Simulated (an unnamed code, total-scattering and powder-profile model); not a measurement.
**MnAg₂Br₂Cl₂: G(r) from the structure**

Space group I4/mmm (no. 139), a = 5.3323 Å, c = 12.2160 Å.

```
site  atom    x    y       z
  4e    Ag  1/2  1/2  0.1103
  4c    Br  1/2    0       0
  2a    Mn    0    0       0
  4e    Cl  1/2  1/2  0.3080
```

The structure is made up (other elements in a known structure type) and was relaxed with DFT (PBEsol) in that symmetry; it need not be stable.

Simulated PDF in the usual small-box form: Gaussian pair peaks weighted by bi bj/⟨b⟩² (atomic numbers for X-rays), the baseline −4πρ₀r, resolution damping and a Fourier cut at Qmax. Settings: neutron weights, Uiso Ag 0.0092, Br 0.0102, Mn 0.0113, Cl 0.0129 Å², Qmax 35 Å⁻¹, Qdamp 0.006 Å⁻¹, Qbroad 0.02 Å⁻¹, δ₂ 0 Å², r up to 15.0 Å.

Q: Where are the maxima of G(r), and which pairs make the first ones?

| maximum (Å) | G (Å⁻²) | heaviest pairs near it |
| --- | --- | --- |
| 2.99 | 1.0 | Ag–Br 2.987 Å, 4 per Ag on average |
| 3.81 | 2.4 | Ag–Cl 3.900 Å, 4 per Ag on average; Br–Br 3.771 Å, 4 per Br on average |

Weights bi bj/⟨b⟩² an atom pair: Ag–Ag 1.03, Ag–Br 1.18, Ag–Mn -0.65, Ag–Cl 1.66, Br–Br 1.36, Br–Mn -0.74, Br–Cl 1.91, Mn–Mn 0.41, Mn–Cl -1.05, Cl–Cl 2.69.

Pairs of Mn with the other elements have negative weight and lower G where they fall. Further pairs under 3.3 Å, not among the heaviest above: Mn–Cl 2.345 Å, 2 per Mn; Ag–Cl 2.416 Å, 1 per Ag; Br–Mn 2.666 Å, 2 per Br; Ag–Ag 2.694 Å, 1 per Ag.

Maxima of clear prominence from the shortest distance on, r in Å (G in Å⁻²): 2.99 (1.0), 3.81 (2.4), 4.61 (0.4), 5.32 (2.2), 6.32 (0.7), 7.14 (4.6), 8.41 (0.1), 8.90 (0.4), 9.71 (-0.5), 10.38 (6.8), 11.94 (1.6), 12.84 (1.1), 13.81 (3.9), 14.87 (2.5).

```text
 0.90  -0.46   1.05  -0.53   1.20  -0.61   1.35  -0.68
 1.50  -0.76   1.65  -0.84   1.80  -0.91   1.95  -1.01
 2.10  -1.14   2.25  -1.13   2.40  -0.92   2.55  -1.29
 2.70  -1.46   2.85  -0.07   3.00   1.02   3.15  -0.19
 3.30  -0.62   3.45   0.97   3.60   2.17   3.75   2.38
 3.90   2.21   4.05   0.61   4.20  -1.03   4.35  -1.36
 4.50  -0.20   4.65   0.29   4.80  -1.01   4.95  -1.34
 5.10   0.12   5.25   1.92   5.40   1.72   5.55  -0.69
 5.70  -2.23   5.85  -1.91   6.00  -0.51   6.15   0.55
 6.30   0.72   6.45   0.06   6.60  -2.31   6.75  -3.03
 6.90  -0.34   7.05   3.73   7.20   4.20   7.35   1.86
 7.50   1.24   7.65   0.40   7.80  -1.22   7.95  -1.09
 8.10  -0.69   8.25  -0.49   8.40   0.11   8.55  -0.57
 8.70  -0.71   8.85   0.34   9.00   0.15   9.15  -0.43
 9.30  -1.18   9.45  -1.55   9.60  -0.86   9.75  -0.59
 9.90  -1.69  10.05  -2.13  10.20   1.83  10.35   6.60
10.50   4.45  10.65   0.32  10.80  -1.50  10.95  -1.76
11.10  -0.84  11.25  -0.58  11.40  -0.70  11.55   0.19
11.70   0.71  11.85   1.35  12.00   1.51  12.15   0.74
12.30  -1.20  12.45  -3.98  12.60  -3.69  12.75   0.00
12.90   0.69  13.05  -1.90  13.20  -1.77  13.35   1.12
13.50   2.40  13.65   2.92  13.80   3.88  13.95   2.71
14.10   0.42  14.25  -0.81  14.40  -1.28  14.55  -2.10
14.70  -0.54  14.85   2.39  15.00   0.63
```
(pairs of r in Å and G in Å⁻²)

Measured cost: 3.4 min on 4 threads of Arm Neoverse V1, shared host (unnamed code, cell relaxation, PBEsol, spin-polarised, MnAg2Br2Cl2, 7 atoms, k-mesh 8×8×8, cutoff 420 eV).

[Logs are printed without paths, hosts, clocks, repeated set-up lines and the standing remarks that a program may print on its own settings, such as how far it seeks lower states.]

[A formula made up here can match a known compound.]
